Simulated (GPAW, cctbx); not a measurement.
# By hand: from a DFT structure factor to an extinction distance in SrNbO3

SrNbO3, Pm-3m (no. 221), a = 4.0597 Å, b = 4.0597 Å, c = 4.0597 Å, α = 90.00°, β = 90.00°, γ = 90.00°.

| atom | mult. | x | y | z |
| --- | --- | --- | --- | --- |
| Nb1 | 1 | 1/2 | 1/2 | 1/2 |
| Sr1 | 1 | 0 | 0 | 0 |
| O1 | 3 | 0 | 1/2 | 1/2 |

The structure was built from the perovskite structure type, with a starting volume within about 10 % of a database entry's, and then relaxed; it need not be the stable form.

A DFT run (GPAW, PBE, 550 eV, 5×5×5 k-points, Fermi–Dirac width 0.05 eV) gives the static X-ray structure factor of 111 as 14.936 e for the conventional cell; superposed free atoms give 13.886 e. **Problem.** Find the Fourier component V of the crystal potential and the two-beam extinction distance at 80 kV in both cases, then the holographic phase shift per nanometre.

### 1. Geometry

The cell volume is Ω = 66.91 Å³ and d(111) = 2.3439 Å, so g = 1/d = 0.4266 Å⁻¹.

### 2. The nuclei

Electrons feel nuclei as well as electrons, so the nuclear charges are summed with the same phases.

Phase sums Σ exp(2πi h·x), turned so that the total is real and positive: Nb -1.000, Sr +1.000, O +3.000. Then F_Z = 41 × (-1.000) + 38 × (+1.000) + 8 × (+3.000) = 21.00 e. The electron term has the same sign for this reflection.

### 3. Mott–Bethe

Poisson's equation, term by term, gives V = (e/4πε₀)(F_Z − F)/(πΩg²), with e/4πε₀ = 14.3996 V Å.

The prefactor is 14.3996 × 2.3439²/(π × 66.91) = 0.37635 V per electron. Free atoms: (21.00 − 13.886) × 0.37635 = 2.677 V. Crystal: (21.00 − 14.936) × 0.37635 = 2.282 V. F changes by +7.56 % and V by -14.8 %: the same 1.05 e is measured against F_Z − F = 7.1 e in place of F = 13.9 e.

### 4. Extinction distance

In the two-beam case ξ = 1/(λU) with U = 2γm₀eV/h², that is ξ = 150.41 V Å²/(γλV).

At 80 kV, λ = 0.04176 Å and γ = 1.1566. Free atoms: ξ = 1163 Å. Crystal: ξ = 1365 Å. The thickness fringes go as sin²(πt/ξ), so the two patterns slip by a quarter of a period when t|1/ξ₁ − 1/ξ₀| = 1/4, at t ≈ 197 nm. Thermal motion, absorption and many-beam coupling, left out here, change a real pattern.

### 5. Phase shift

A slab run (normal [001], unrelaxed) gives a mean inner potential of 16.80 V; free atoms give 20.85 V. The phase shift is φ = C_E V₀ t, with C_E = (2π/λE)(E + m₀c²)/(E + 2m₀c²).

C_E = 10.087 × 10⁻³ rad/(V nm). The shift is 0.1695 rad/nm in the crystal and 0.2103 rad/nm for free atoms. A sample 50 nm thick gives φ = 8.47 rad; read with the free-atom value it would seem 40.3 nm thick.

### 6. Answer

V(111) is 2.28 V against 2.68 V, and ξ is 1365 against 1163 Å. The phase shift is 0.169 rad/nm, and free atoms would misjudge a thickness by -19 %. Limits: static atoms, two beams.

Measured cost of this study's runs, whether or not they are used above (SrNbO3), on shared hosts:

| program | run | level | atoms | k-mesh | cutoff | hardware | wall time |
| --- | --- | --- | --- | --- | --- | --- | --- |
| GPAW | relaxation | PBE | 5 | 4×4×4 | 900 eV | 4 MPI ranks of AMD EPYC 9R14 (Zen 4) | 18 s |
| GPAW | SCF and density | PBE | 5 | 5×5×5 | 550 eV | 4 MPI ranks of AMD EPYC 9R14 (Zen 4) | 8.2 s |
| cctbx | structure factors | – | – | – | – | 1 thread of AMD EPYC 9R14 (Zen 4) | 0.34 s |
| GPAW | slab of the crystal | PBE | – | 4×4×1 | 550 eV | 4 MPI ranks of AMD EPYC 9R14 (Zen 4) | 75 s |

Each time is that of one step. Some steps read the files of earlier runs, which need not all be listed here.
